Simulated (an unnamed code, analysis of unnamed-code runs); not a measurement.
## Vibrations at H_i in GaN (F-43m)

Aim: the vibrational modes that H_i brings to GaN (F-43m) at charge +1. Model: a cell of 54 host atoms with 1 H put in, relaxed beforehand.

Main program and level: unnamed code; plane-wave PAW DFT, PBE; finite-displacement force constants among the atoms nearest to a defect, the others at rest; PAW set soft_1.

### Step 1. The starting structure

The cell holds 55 atoms: 27 Ga, 27 N and 1 H. Cell: a = 9.650 Å, b = 9.650 Å, c = 9.650 Å, α = 60.0°, β = 60.0°, γ = 60.0°. It derives from GaN (space group F-43m). Nearest the centre at fractional (0.375, 0.542, 0.375): H55 at 0.61 Å, N28 at 1.22 Å, Ga33 at 1.47 Å, N16 at 2.47 Å, Ga45 at 2.48 Å, N32 at 2.53 Å, N34 at 2.54 Å, Ga27 at 2.59 Å. The cell carries charge +1.

Structure file:

```xyz
55
Lattice="0.0000 6.8233 6.8233 6.8233 0.0000 6.8233 6.8233 6.8233 0.0000" Properties=species:S:1:pos:R:3 pbc="T T T"
Ga    0.0067    0.0010    0.0210
N     1.1551    1.1341    1.1586
Ga    2.3295    2.2332    0.0301
N     3.4286    3.4076    1.1586
Ga    4.5617    4.5560    0.0210
N     5.6866    5.6994    1.1598
Ga    2.3015   -0.0060    2.2893
N     3.4282    1.1345    3.4298
Ga    4.5687    2.2612    2.2893
N     5.6889    3.4177    3.4279
Ga    6.8257    4.5603    2.2865
N     7.9683    5.6971    3.4279
Ga    4.5590    0.0037    4.5767
N     5.6916    1.1453    5.7147
Ga    6.8096    2.2793    4.5771
N     7.9692    3.4168    5.7345
Ga    9.1067    4.5764    4.5771
N    10.2407    5.6943    5.7147
Ga    0.0208    2.2446    2.3232
N     1.1508    3.4119    3.4306
Ga    2.3181    4.5419    2.3232
N     3.3862    5.7216    3.4004
Ga    4.5401    6.8459    2.2672
N     5.6643    7.9998    3.4004
Ga    2.2909    2.2718    4.5667
N     3.4197    3.4254    5.6955
Ga    4.4654    4.5324    4.4724
N     5.5898    5.7962    5.4860
Ga    6.8535    6.9206    4.4724
N     7.9606    7.9662    5.6955
Ga    4.5461    2.2781    6.8278
N     5.6801    3.3936    8.0172
Ga    7.0772    4.3087    7.1642
N     7.9924    5.7059    8.0172
Ga    9.1078    6.8399    6.8278
N    10.2234    7.9858    7.9678
Ga    0.0104    4.5523    4.5758
N     1.1454    5.6943    5.7055
Ga    2.2650    6.8382    4.5690
N     3.4381    7.9479    5.7026
Ga    4.5478    9.1209    4.5690
N     5.6917   10.2406    5.7055
Ga    2.2771    4.5545    6.8385
N     3.4392    5.6772    7.9707
Ga    4.5574    6.8286    6.8590
N     5.7088    7.9468    7.9707
Ga    6.8314    9.1089    6.8385
N     7.9613   10.2480    7.9757
Ga    4.5466    4.5620    9.1460
N     5.6966    5.6894   10.2638
Ga    6.8240    6.8394    9.1460
N     7.9589    7.9871   10.2665
Ga    9.0917    9.1175    9.1173
N    10.2222   10.2503   10.2665
H     6.3006    5.0854    5.6450
```

The cell's shortest repeat is 9.6 Å.

### Step 2. Vibrational modes, charge +1

Displacing only the atoms next to the defect is far cheaper than the whole cell and serves for modes that stay there; each atom costs up to six self-consistent solves.

The 5 atoms nearest to the defect's light atom are displaced in turn, the others stay at rest.

The input, phon.qp1/input.yaml:

```yaml
crystal:
  lattice:
    - [0.0, 6.82326035, 6.82326035]
    - [6.82326035, 0.0, 6.82326035]
    - [6.82326035, 6.82326035, 0.0]
  atoms:
    - { symbol: Ga, position: [0.00112400031, 0.00195798002, -0.00097773142] }
    - { symbol: "N", position: [0.08335858871, 0.08644362718, 0.08285107015] }
    - { symbol: Ga, position: [-0.00485261245, 0.0092645216, 0.33214423881] }
    - { symbol: "N", position: [0.08335853245, 0.08644369654, 0.4160470979] }
    - { symbol: Ga, position: [0.00112401559, 0.00195795074, 0.66659607771] }
    - { symbol: "N", position: [0.08592619742, 0.08404577965, 0.74936414833] }
    - { symbol: Ga, position: [-0.00133080872, 0.33684355742, 0.00045838608] }
    - { symbol: "N", position: [0.08325015632, 0.41941681039, 0.08301672912] }
    - { symbol: Ga, position: [-0.00133079272, 0.33684358567, 0.33272925834] }
    - { symbol: "N", position: [0.08476428482, 0.417625682, 0.41612911394] }
    - { symbol: Ga, position: [0.00154470861, 0.33356124478, 0.66679718961] }
    - { symbol: "N", position: [0.08476412242, 0.41762567898, 0.75018142202] }
    - { symbol: Ga, position: [0.00157135324, 0.66918525976, -0.00102821958] }
    - { symbol: "N", position: [0.08560986416, 0.75191796548, 0.08223586212] }
    - { symbol: Ga, position: [0.00342148347, 0.66737998228, 0.33062164021] }
    - { symbol: "N", position: [0.08662392934, 0.75381335666, 0.41413147495] }
    - { symbol: Ga, position: [0.00342157328, 0.6673799627, 0.66727711307] }
    - { symbol: "N", position: [0.08560990654, 0.75191794892, 0.74893650981] }
    - { symbol: Ga, position: [0.33319155955, 0.00728741861, -0.00423179644] }
    - { symbol: "N", position: [0.41708030684, 0.08570534513, 0.08295733183] }
    - { symbol: Ga, position: [0.33319154079, 0.00728753055, 0.33245318634] }
    - { symbol: "N", position: [0.42031063906, 0.07803743175, 0.41823764503] }
    - { symbol: Ga, position: [0.33510310935, -0.00282924576, 0.66821317424] }
    - { symbol: "N", position: [0.42031071963, 0.07803691701, 0.75211491189] }
    - { symbol: Ga, position: [0.33323358786, 0.33604358426, -0.00028829642] }
    - { symbol: "N", position: [0.41777232382, 0.41694984281, 0.08423937403] }
    - { symbol: Ga, position: [0.33264677543, 0.32281928205, 0.33161542831] }
    - { symbol: "N", position: [0.41713782766, 0.38688386402, 0.43233991706] }
    - { symbol: Ga, position: [0.33264672584, 0.32281871988, 0.68161943536] }
    - { symbol: "N", position: [0.41777216969, 0.41694961739, 0.74973914372] }
    - { symbol: Ga, position: [0.33414306576, 0.66652576373, -0.00026493732] }
    - { symbol: "N", position: [0.41993646864, 0.75503856362, 0.07741983213] }
    - { symbol: Ga, position: [0.32211018477, 0.72785320979, 0.30936835664] }
    - { symbol: "N", position: [0.41993633355, 0.75503878978, 0.41630524298] }
    - { symbol: Ga, position: [0.33414307897, 0.66652553265, 0.66829613071] }
    - { symbol: "N", position: [0.41990329355, 0.74783190861, 0.750482302] }
    - { symbol: Ga, position: [0.6681314441, 0.00248105163, -0.00095620383] }
    - { symbol: "N", position: [0.75142852577, 0.08475673868, 0.08311230348] }
    - { symbol: Ga, position: [0.66992768811, -0.00030128822, 0.33226034629] }
    - { symbol: "N", position: [0.74835548119, 0.08740796904, 0.41646843801] }
    - { symbol: Ga, position: [0.66992762434, -0.0003012834, 0.66681351112] }
    - { symbol: "N", position: [0.7514285648, 0.08475680584, 0.74940249819] }
    - { symbol: Ga, position: [0.66800989911, 0.33422852112, -0.00050713861] }
    - { symbol: "N", position: [0.74807771174, 0.42008319966, 0.08395230544] }
    - { symbol: Ga, position: [0.66905325165, 0.33618591296, 0.33173062456] }
    - { symbol: "N", position: [0.74807782287, 0.4200832501, 0.41658697245] }
    - { symbol: Ga, position: [0.66800977765, 0.33422859883, 0.66696884326] }
    - { symbol: "N", position: [0.75201257857, 0.41688238622, 0.74990252864] }
    - { symbol: Ga, position: [0.6713371264, 0.66907883064, -0.00274748728] }
    - { symbol: "N", position: [0.751584581, 0.7526501653, 0.08223276106] }
    - { symbol: Ga, position: [0.67133698768, 0.66907888464, 0.33103185192] }
    - { symbol: "N", position: [0.75437788546, 0.75024830369, 0.41618767917] }
    - { symbol: Ga, position: [0.66999702468, 0.66621395486, 0.66624462888] }
    - { symbol: "N", position: [0.75437798056, 0.75024832637, 0.74788632557] }
    - { symbol: H, position: [0.32460993664, 0.5027096419, 0.42069165393] }
  host:
    repeats: [3, 3, 3]
    atoms:
      - { symbol: Ga, position: [0.0, 0.0, 0.0] }
      - { symbol: "N", position: [0.25, 0.25, 0.25] }
total_charge: 1
basis:
  ecutwfc: 420
  xc_grid: 2
hamiltonian:
  xc: pbe
  pseudopotentials: { kind: paw, paw: { folder: soft_1 } }
kpoints:
  mp_grid: { grid: [1, 1, 1] }
scf:
  occupations: { method: fermi_dirac, width: 0.01 }
  max_iter: 80
output: {}
checkpoint:
  read: "../qp1.relax_smeared.run"
  write: "../phon.qp1.run"
  compress: false
  write_wavefunctions: false
  write_every: 100000
phonons:
  supercell: [1, 1, 1]
  displaced_sites: [26, 27, 28, 32, 54]
```

Run with:

```sh
> dft run input.yaml --threads 4 --pin off --max-ram 7536MiB --backend cpu --events-out ev --progress --plain --runs-dir out
```

Numbers of over 12 decimals in the logs are rounded to 6 here.

The log of the run:

```text
[... repeated set-up lines and file paths are left out, and long positions are rounded to six places ...]
Warning: the atoms were moved onto the symmetric positions of the space group found under crystal.symmetry.tolerance 1.0e-5 (fractional; [...]
Warning: checkpoint.read: the run can stay near the saved state's solution: 1 site(s) moved relative to the saved geometry (max |Δs| = 1.269e-6 fractional); [...]
Engine: dft, aarch64-unknown-linux-gnu
Pseudopotentials: kind: paw
Pseudopotential: Ga, paw, valence charge 13, recommended cutoff 420 eV (normal), soft_1/Ga.paw
Pseudopotential: N, paw, valence charge 5, recommended cutoff 420 eV (normal), soft_1/N.paw
Pseudopotential: H, paw, valence charge 1, recommended cutoff 420 eV (normal), soft_1/H.paw
Functional definition: PBE
  parameter kappa = 0.804
  parameter beta = 0.066725
  exchange = pbe_x(kappa = kappa, mu = beta*pi^2/3)
  correlation = pbe_c(beta = beta)
Crystal: 55 atoms, lattice volume = 635.339 Å³
Basis set: ecut = 420 eV, 12387 PW (Γ), exchange–correlation on 144×144×144 points (8 copies of the dense FFT grid, shifted against one another)
Bands: 298, of which v1, the nominal top of the filled ones, is band 243 counted from 1 (242 counted from 0)
Symmetry: 2 space group operations
k-points: 1
Non-local potential: Ga, projectors of the file, l = 0: 2, l = 1: 2, l = 2: 3, l = 3: 1
Non-local potential: N, projectors of the file, l = 0: 2, l = 1: 2, l = 2: 1
Non-local potential: H, projectors of the file, l = 0: 2, l = 1: 1
PAW form: soft (Blöchl's): semilocal exchange-correlation on the pseudo side does not see the compensation charge
PAW one-centre angular grid: Ga, 590 points (default); XC on 64 Gauss nodes
PAW one-centre angular grid: N, 110 points (default); XC on 64 Gauss nodes
PAW one-centre angular grid: H, 110 points (default); XC on 64 Gauss nodes
Initial density: read from a saved state, or passed on in memory by an earlier SCF of this step, an earlier step, the calling program or the single point that the run made first, carried with its atoms to this geometry
Initial wavefunctions: pseudopotential atomic-orbital guess
Functional: x = pbe(κ = 0.804, μ = 0.219515), c = pbe(β = 0.066725)
iter 1 solved again at ethr=1.92e-8 eV; its pass at ethr=3.10e-3 eV (dr2=9.31e-5 eV) is discarded
SCF iter   1: F=—  HF=-112550.965947 eV  |F-HF|=—  |Δ(HF+E_count)|=         —  Δρ=4.25e-7  dr2=6.53e-10  ethr=1.92e-8  ⟨swp⟩=7.0  Hψ=2085  notcnv=0
eigensolver tolerance schedule: the retry pair's looser diagonalisation over-reported the residual by 142669.98 of it (diagonalisation noise at 7.47 of the residual, at the tolerance the schedule requests for it); [...]
preconditioner: auto → Resta (q_TF=auto, 2.609 Å⁻¹)  ε∞=5.0  [insulator: Δε(μ)=1.447 eV  Ē_g=16.257 eV  σ=0.010 eV  W_gap=1.00  n_scr=180 (ndim 8)  ℏωp=32.5 eV  f_vac=0.006  D(μ)=0.00/eV (n_scr^D=0)  ε∞_Penn≈5.0]
SCF iter   2: F=—  HF=-112550.966393 eV  |F-HF|=—  |Δ(HF+E_count)|=   4.46e-4  Δρ=2.38e-7  dr2=2.43e-10  ethr=1.00e-12  ⟨swp⟩=4.0  Hψ=732  notcnv=0
SCF iter   3: F=—  HF=-112550.966393 eV  |F-HF|=—  |Δ(HF+E_count)|=  5.82e-11  Δρ=1.43e-7  dr2=8.17e-11  ethr=1.00e-12  ⟨swp⟩=1.0  Hψ=298  notcnv=0
iter 4 did not close the SCF: its close was put off for the readings that it lacked (scf_convergence_deferred on its scf_iter line)
SCF iter   4: F=-112550.966393 eV  HF=-112550.966393 eV  |F-HF|=1.46e-11  |Δ(HF+E_count)|=  2.91e-11  Δρ=1.02e-7  dr2=4.00e-11  ethr=1.00e-12  ⟨swp⟩=1.0  Hψ=298  notcnv=0
iter 5 did not close the SCF: its close was put off for the readings that it lacked (scf_convergence_deferred on its scf_iter line)
SCF iter   5: F=-112550.966393 eV  HF=-112550.966393 eV  |F-HF|=0.00e0  |Δ(HF+E_count)|=  2.91e-11  Δρ=5.82e-8  dr2=1.19e-11  ethr=1.00e-12  ⟨swp⟩=1.0  Hψ=298  notcnv=0
iter 6 did not close the SCF: its close was put off for the readings that it lacked (scf_convergence_deferred on its scf_iter line)
[...]
SCF 6 converged in 9 iterations: F = -112550.966335 eV  dr2 = 7.95e-13
[...]
SCF 7 converged in 8 iterations: F = -112550.966325 eV  dr2 = 3.89e-15
[...]
SCF 8 converged in 8 iterations: F = -112550.966380 eV  dr2 = 2.61e-12
[...]
SCF 9 converged in 8 iterations: F = -112550.966376 eV  dr2 = 2.16e-14
[...]
SCF 10 converged in 9 iterations: F = -112550.966291 eV  dr2 = 2.59e-12
[...]
SCF 11 converged in 8 iterations: F = -112550.966300 eV  dr2 = 2.27e-15
[...]
SCF 12 converged in 9 iterations: F = -112550.966355 eV  dr2 = 3.44e-13
[...]
SCF 13 converged in 8 iterations: F = -112550.966343 eV  dr2 = 9.74e-15
[...]
SCF 14 converged in 9 iterations: F = -112550.966335 eV  dr2 = 1.80e-12
[...]
SCF 15 converged in 9 iterations: F = -112550.966332 eV  dr2 = 9.03e-16
[...]
SCF 16 converged in 9 iterations: F = -112550.966337 eV  dr2 = 2.62e-12
[...]
SCF 17 converged in 9 iterations: F = -112550.966334 eV  dr2 = 3.06e-15
[...]
SCF 18 converged in 9 iterations: F = -112550.966338 eV  dr2 = 2.26e-12
[...]
SCF 19 converged in 9 iterations: F = -112550.966336 eV  dr2 = 1.06e-15
SCF converged after 8 iterations
Free energy (F): -112550.966393 eV
Harris-Foulkes:  -112550.966393 eV  (|F-HF|=0.00e0)
Internal energy: -112550.966393 eV  (E = F + TS)
E sigma→0 (E₀):  -112550.966393 eV
Fermi energy:    10.126069 eV
--- Per-component energies (eV) ---
  E_band       = -304.107819
  E_kinetic    = 6506.619437
  E_local      = -38944.618018  (includes V_loc(G=0)·N_el)
  E_nonlocal   = -1473.577737
  E_hartree    = 24467.201055
  E_xc         = -3290.921629
  E_vxc        = -3520.348933  (∫ρ·V_xc dr)
  E_paw        = -57382.342162  (= ΣΔE_a)
  E_vpaw       = -11806.603880  (= ΣTr[D̂ρ^β])
  E_aug_tail   = 0.019201  (compensation charges beyond the density's cutoff)
  E_ewald      = -42433.346539
  E_smearing   = -0.000000  (= −TS)
  E_closure    = -0.000000  (closes the sum)
  E_deformation_potential = 17.538185  (in the stress; not in F)
  Σ components = -112550.966393   (vs F -112550.966393, Δ=0.00e0)
--- Forces (eV/Å), atoms counted from 1 ---
  atom   1  Ga    -0.00018403    -0.00038615     0.00028140
  atom   2  N     -0.00038160     0.00052487    -0.00027747
  [... 12 atoms left out ...]
  atom  15  Ga    -0.00079619    -0.00089762    -0.00105211
  atom  16  N     -0.00082572     0.00082572     0.00123629
  [... 10 atoms left out ...]
  atom  27  Ga     0.00051694     0.00059094     0.00050182
  atom  28  N     -0.00166229     0.00166229     0.00242680
  atom  29  Ga    -0.00059094    -0.00051694     0.00050182
  [... 2 atoms left out ...]
  atom  32  N      0.00116376     0.00150139    -0.00155162
  atom  33  Ga    -0.00015251     0.00015251    -0.00070066
  atom  34  N     -0.00150139    -0.00116376    -0.00155162
  [... 10 atoms left out ...]
  atom  45  Ga     0.00193868    -0.00193868    -0.00129869
  [... 9 atoms left out ...]
  atom  55  H      0.00194862    -0.00194862     0.00078206
  max |Σ_I F_I| component: 3.80e-7 eV/Å
--- Band table (eV) ---
  k-point 0: bands = ["-6.9437", "-6.3488", "-5.9980", "-5.9750", [... 290 left out ...] "17.9484", "17.9614", "18.9197", "19.1805"]
--- Phonons: 18 displaced members + reference (amplitude 0.0025 Å, Σ member SCF iterations 157) ---
  symmetry images taken by strict's conditions (phonons.symmetry_images: auto; settled by no image being taken that strict refuses)
  force constants formed among 5 of 55 sites (Ga 26, N 27, Ga 28, Ga 32, H 54); the other 50 at rest. The modes move the named sites alone.
  the frequencies, the zero-point energy and the sums are of the block with the acoustic sum rule laid on its rows. Row sums over every site: 5.1e-5 eV/Å² at the most
  transpose residual: 1.1e-4 eV/Å²
  largest component of a force at the reference: 2.4e-3 eV/Å on a named site, 1.9e-3 eV/Å on a site at rest
  frequencies among the named sites at Γ of the cell (cm⁻¹): 119.40 181.56 239.45 255.58 260.21 263.79 279.15 294.53 307.34 337.47 520.03 576.86 729.24 969.82 3418.54
  unstable modes among the named sites: 0
  frequencies as built, with no sum rule (cm⁻¹): 119.40 181.56 239.45 255.58 260.21 263.79 279.15 294.53 307.34 337.47 520.03 576.86 729.25 969.82 3418.54
  zero-point energy: 0.542616 eV/cell   skipped modes (ω ≤ 0): 0
  not written: the harmonic force-constant file, the file of eigenvectors (these modes' are written with the force constants), the density of states and the dispersion, which are of every site
```

Elapsed: 2 min, on 4 threads of Arm Neoverse V1, shared host; peak memory 1 GiB.

Reading the cycles: dr2 is the Hartree energy of the density residual (eV), the measure of convergence; HF is the Harris–Foulkes estimate of the energy, which meets the free energy F at convergence.

Frequencies (cm⁻¹): 119, 182, 239, 256, 260, 264, 279, 295, 307, 337, 520, 577, 729, 970, 3419.

The highest modes, neighbours within 0.3 cm⁻¹ together, with the atoms that hold the largest share of the mass-weighted motion:

```csv
mode (cm⁻¹),modes,mostly on,share
3419,1,H55,0.94
970,1,H55,0.85
729,1,H55,0.92
577,1,N28,0.89
520,1,N28,0.91
337,1,N28,0.60
307,1,Ga33,0.98
295,1,Ga33,0.82
279,1,2 Ga atoms,0.98
264,1,3 Ga atoms,0.96
260,1,2 Ga atoms,0.98
256,1,2 Ga atoms,0.99
```

Displacements in the mode at 3419 cm⁻¹, the longest set to 1:

```csv
atom,x,y,z
H55,-0.69,0.69,-0.22
N28,0.05,-0.05,0.01
```

The same force constants with one atom's mass changed (harmonic; one of equivalent atoms and modes; a selection: the three modes with most weight on each atom were tried, and rows pass where the shift fits the atom's share). 0.113 u is the muon, whose zero-point motion makes the harmonic value poor.

```csv
atom,mass (u),new mass (u),mode (cm⁻¹),with the new mass (cm⁻¹),old over new
H55,1.008,0.113,3418,9916,0.345
H55,1.008,0.113,729,2120,0.344
H55,1.008,2.014,3418,2492,1.372
H55,1.008,2.014,970,741,1.309
H55,1.008,2.014,729,518,1.409
H55,1.008,3.016,3418,2096,1.631
H55,1.008,3.016,970,653,1.485
H55,1.008,3.016,729,439,1.660
N28,14.007,15.000,577,559,1.031
N28,14.007,15.000,520,504,1.032
N28,14.007,15.000,338,331,1.021
```

### Step 3. Outcome

| Quantity | Value |
| --- | --- |
| atoms displaced | 5 |
| highest modes | 3419, 970, 729, 577 cm⁻¹ |
| highest mode lies on | H55, share 0.94 |

**Reading.** The highest mode among the displaced atoms lies at 3419 cm⁻¹, with a share of 0.94 on H55. More than 3 % above the host's highest zone-centre mode (690 cm⁻¹, from a linear-response run of the host's unit cell, which may be at another functional or a lower cutoff, so it is good to some per cent) lie 3419 cm⁻¹ (H55), 970 cm⁻¹ (H55), 729 cm⁻¹ (H55). A mode above the host's spectrum can't spread into the crystal, and holding atoms can only lower the highest mode, so that one is local unless the host has higher modes off the zone centre. In the relaxed cell the nearest neighbours of H55 are N28 at 1.02 Å, Ga33 at 1.87 Å and Ga29 at 2.25 Å. Deuterium moves the 3418 cm⁻¹ mode to 2492 cm⁻¹, a ratio of 1.372 against √2 = 1.414 for a hydrogen on a fixed wall. These values are harmonic: anharmonicity lowers a free stretch of hydrogen by some per cent, and for hydrogen in a short hydrogen bond or a bridge it is much larger. Limits: harmonic modes at zero temperature, the far atoms held, one cell of 55 atoms sampled at the zone centre, and PBE's own bond lengths, which move frequencies by a few per cent.

[Logs are printed without paths, hosts, clocks, repeated set-up lines and the standing remarks that a program may print on its own settings, such as how far it seeks lower states.]

[Hosts, paths, dates, database ids (printed as entryN), source tags and the programs' standing remarks are cut or masked in the printed files.]

[For some hosts the program warned that the k-mesh of the response run may be too coarse for force constants and the static dielectric constant; such warnings are not shown here.]
